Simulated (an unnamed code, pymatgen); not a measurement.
# Zn3Mo: diffraction from a script

Wanted: positions, intensities and indices of the lines of Zn3Mo. A made-up structure: cell and coordinates come from a r2SCAN relaxation of a made-up starting structure.

Library: pymatgen 2026.9.24; kinematic powder X-ray diffraction, neutral independent atoms without anomalous dispersion, Lorentz-polarisation factor of an unpolarised beam without monochromator.

## Run 1: X-rays of λ = 0.8266 Å

Contents of sample.cif:

```cif
data_sample
_cell_length_a 3.82541
_cell_length_b 3.82541
_cell_length_c 3.82541
_cell_angle_alpha 90.0000
_cell_angle_beta 90.0000
_cell_angle_gamma 90.0000
_space_group_name_H-M_alt 'Pm-3m'
_space_group_IT_number 221
loop_
_space_group_symop_operation_xyz
  'x,y,z'
  '-x,-y,-z'
  '-y,x,z'
  'y,-x,-z'
  '-x,-y,z'
  'x,y,-z'
  'y,-x,z'
  '-y,x,-z'
  'x,-y,-z'
  '-x,y,z'
  '-y,-x,-z'
  'y,x,z'
  '-x,y,-z'
  'x,-y,z'
  'y,x,-z'
  '-y,-x,z'
  'z,x,y'
  '-z,-x,-y'
  'z,-y,x'
  '-z,y,-x'
  'z,-x,-y'
  '-z,x,y'
  'z,y,-x'
  '-z,-y,x'
  '-z,x,-y'
  'z,-x,y'
  '-z,-y,-x'
  'z,y,x'
  '-z,-x,y'
  'z,x,-y'
  '-z,y,x'
  'z,-y,-x'
  'y,z,x'
  '-y,-z,-x'
  'x,z,-y'
  '-x,-z,y'
  '-y,z,-x'
  'y,-z,x'
  '-x,z,y'
  'x,-z,-y'
  '-y,-z,x'
  'y,z,-x'
  '-x,-z,-y'
  'x,z,y'
  'y,-z,-x'
  '-y,z,x'
  'x,-z,y'
  '-x,z,-y'
loop_
_atom_site_label
_atom_site_type_symbol
_atom_site_fract_x
_atom_site_fract_y
_atom_site_fract_z
_atom_site_occupancy
  Mo1 Mo 0.000000 0.000000 0.000000 1
  Zn1 Zn 0.500000 0.500000 0.000000 1
```

run.py:

```python
from pymatgen.analysis.diffraction.xrd import XRDCalculator
from pymatgen.core import Structure

s = Structure.from_file("sample.cif")
print(s.composition.formula, "|", len(s), "sites | density %.3f g/cm^3" % s.density)
calc = XRDCalculator(wavelength=0.8266)
pat = calc.get_pattern(s, two_theta_range=(1, 65))
print("2theta      d       I   hkl x multiplicity")
for tt, d, i, hkls in zip(pat.x, pat.d_hkls, pat.y, pat.hkls):
    if i >= 0.5:
        print("%7.3f %7.4f %7.2f  " % (tt, d, i) + " ".join("(" + " ".join(map(str, h["hkl"])) + ")x%d" % h["multiplicity"] for h in hkls))
```

```console
$ python run.py
```

```text
Zn3 Mo1 | 4 sites | density 8.667 g/cm^3
2theta      d       I   hkl x multiplicity
 12.405  3.8254    2.32  (1 0 0)x6
 17.578  2.7050    1.86  (1 1 0)x12
 21.571  2.2086  100.00  (1 1 1)x8
 24.958  1.9127   49.40  (2 0 0)x6
 27.960  1.7108    0.99  (2 1 0)x24
 30.692  1.5617    0.77  (2 1 1)x24
 35.587  1.3525   32.57  (2 2 0)x12
 37.825  1.2751    0.58  (2 2 1)x24 (3 0 0)x6
 41.995  1.1534   36.94  (3 1 1)x24
 43.958  1.1043   10.46  (2 2 2)x8
 47.688  1.0224    0.54  (3 2 1)x48
 51.210  0.9564    4.44  (4 0 0)x6
 56.190  0.8776   12.36  (3 3 1)x24
 57.786  0.8554   11.07  (4 2 0)x24
 63.915  0.7809    7.44  (4 2 2)x24
```

It took 1.4 s on 4 threads of Arm Neoverse V1 (shared host), peak memory 0.18 GiB.

15 lines are printed; the strongest is 111 at 21.57° (d = 2.209 Å).

## Run 2: X-rays of λ = 0.8266 Å

Changes to run.py:

```diff
@@ -6 +6 @@
-calc = XRDCalculator(wavelength=0.8266)
+calc = XRDCalculator(wavelength=0.8266, debye_waller_factors={"Mo": 1.14, "Zn": 0.94})
```

```console
$ python run.py
```

```text
Zn3 Mo1 | 4 sites | density 8.667 g/cm^3
2theta      d       I   hkl x multiplicity
 12.405  3.8254    2.42  (1 0 0)x6
 17.578  2.7050    1.83  (1 1 0)x12
 21.571  2.2086  100.00  (1 1 1)x8
 24.958  1.9127   47.74  (2 0 0)x6
 27.960  1.7108    0.82  (2 1 0)x24
 30.692  1.5617    0.61  (2 1 1)x24
 35.587  1.3525   27.44  (2 2 0)x12
 41.995  1.1534   28.07  (3 1 1)x24
 43.958  1.1043    7.68  (2 2 2)x8
 51.210  0.9564    2.84  (4 0 0)x6
 56.190  0.8776    7.13  (3 3 1)x24
 57.786  0.8554    6.16  (4 2 0)x24
 63.915  0.7809    3.61  (4 2 2)x24
```

Run time: 1.5 s on 4 threads of Arm Neoverse V1, on a shared host, peak memory 0.18 GiB.

13 lines are printed; the strongest is 111 at 21.57° (d = 2.209 Å).

## Run 3: X-rays of λ = 0.8266 Å

Changes to run.py:

```diff
@@ -6 +6 @@
-calc = XRDCalculator(wavelength=0.8266, debye_waller_factors={"Mo": 1.14, "Zn": 0.94})
+calc = XRDCalculator(wavelength=0.8266, debye_waller_factors={"Mo": 2.28, "Zn": 1.88})
```

```console
$ python run.py
```

```text
Zn3 Mo1 | 4 sites | density 8.667 g/cm^3
2theta      d       I   hkl x multiplicity
 12.405  3.8254    2.54  (1 0 0)x6
 17.578  2.7050    1.81  (1 1 0)x12
 21.571  2.2086  100.00  (1 1 1)x8
 24.958  1.9127   46.13  (2 0 0)x6
 27.960  1.7108    0.68  (2 1 0)x24
 35.587  1.3525   23.12  (2 2 0)x12
 41.995  1.1534   21.34  (3 1 1)x24
 43.958  1.1043    5.64  (2 2 2)x8
 51.210  0.9564    1.82  (4 0 0)x6
 56.190  0.8776    4.12  (3 3 1)x24
 57.786  0.8554    3.44  (4 2 0)x24
 63.915  0.7809    1.75  (4 2 2)x24
```

Run time: 1.5 s on 4 threads of Arm Neoverse V1, with other jobs on the host, peak memory 0.18 GiB.

12 lines are printed; the strongest is 111 at 21.57° (d = 2.209 Å).

## Run 4: X-rays of λ = 0.8266 Å

Changes to run.py:

```diff
@@ -6 +6 @@
-calc = XRDCalculator(wavelength=0.8266, debye_waller_factors={"Mo": 2.28, "Zn": 1.88})
+calc = XRDCalculator(wavelength=0.8266, debye_waller_factors={"Mo": 4.56, "Zn": 3.76})
```

```console
$ python run.py
```

```text
Zn3 Mo1 | 4 sites | density 8.667 g/cm^3
2theta      d       I   hkl x multiplicity
 12.405  3.8254    2.77  (1 0 0)x6
 17.578  2.7050    1.76  (1 1 0)x12
 21.571  2.2086  100.00  (1 1 1)x8
 24.958  1.9127   43.09  (2 0 0)x6
 35.587  1.3525   16.43  (2 2 0)x12
 41.995  1.1534   12.36  (3 1 1)x24
 43.958  1.1043    3.05  (2 2 2)x8
 51.210  0.9564    0.75  (4 0 0)x6
 56.190  0.8776    1.38  (3 3 1)x24
 57.786  0.8554    1.08  (4 2 0)x24
```

Time and hardware: 1.4 s on 4 threads of Arm Neoverse V1, with other jobs on the host, peak memory 0.18 GiB.

10 lines are printed; the strongest is 111 at 21.57° (d = 2.209 Å).

**Reading.** The cell of run 1 is cubic, Pm-3m. In the true structure no condition holds for general hkl: the lattice is primitive. The space group sets no further condition on zones or rows. Absences alone leave P23, Pm-3, P432, P-43m and Pm-3m; intensities must choose among them.

[Logs are printed without paths, hosts, clocks, repeated set-up lines and the standing remarks that a program may print on its own settings, such as how far it seeks lower states.]

[A formula made up here can match a known compound.]
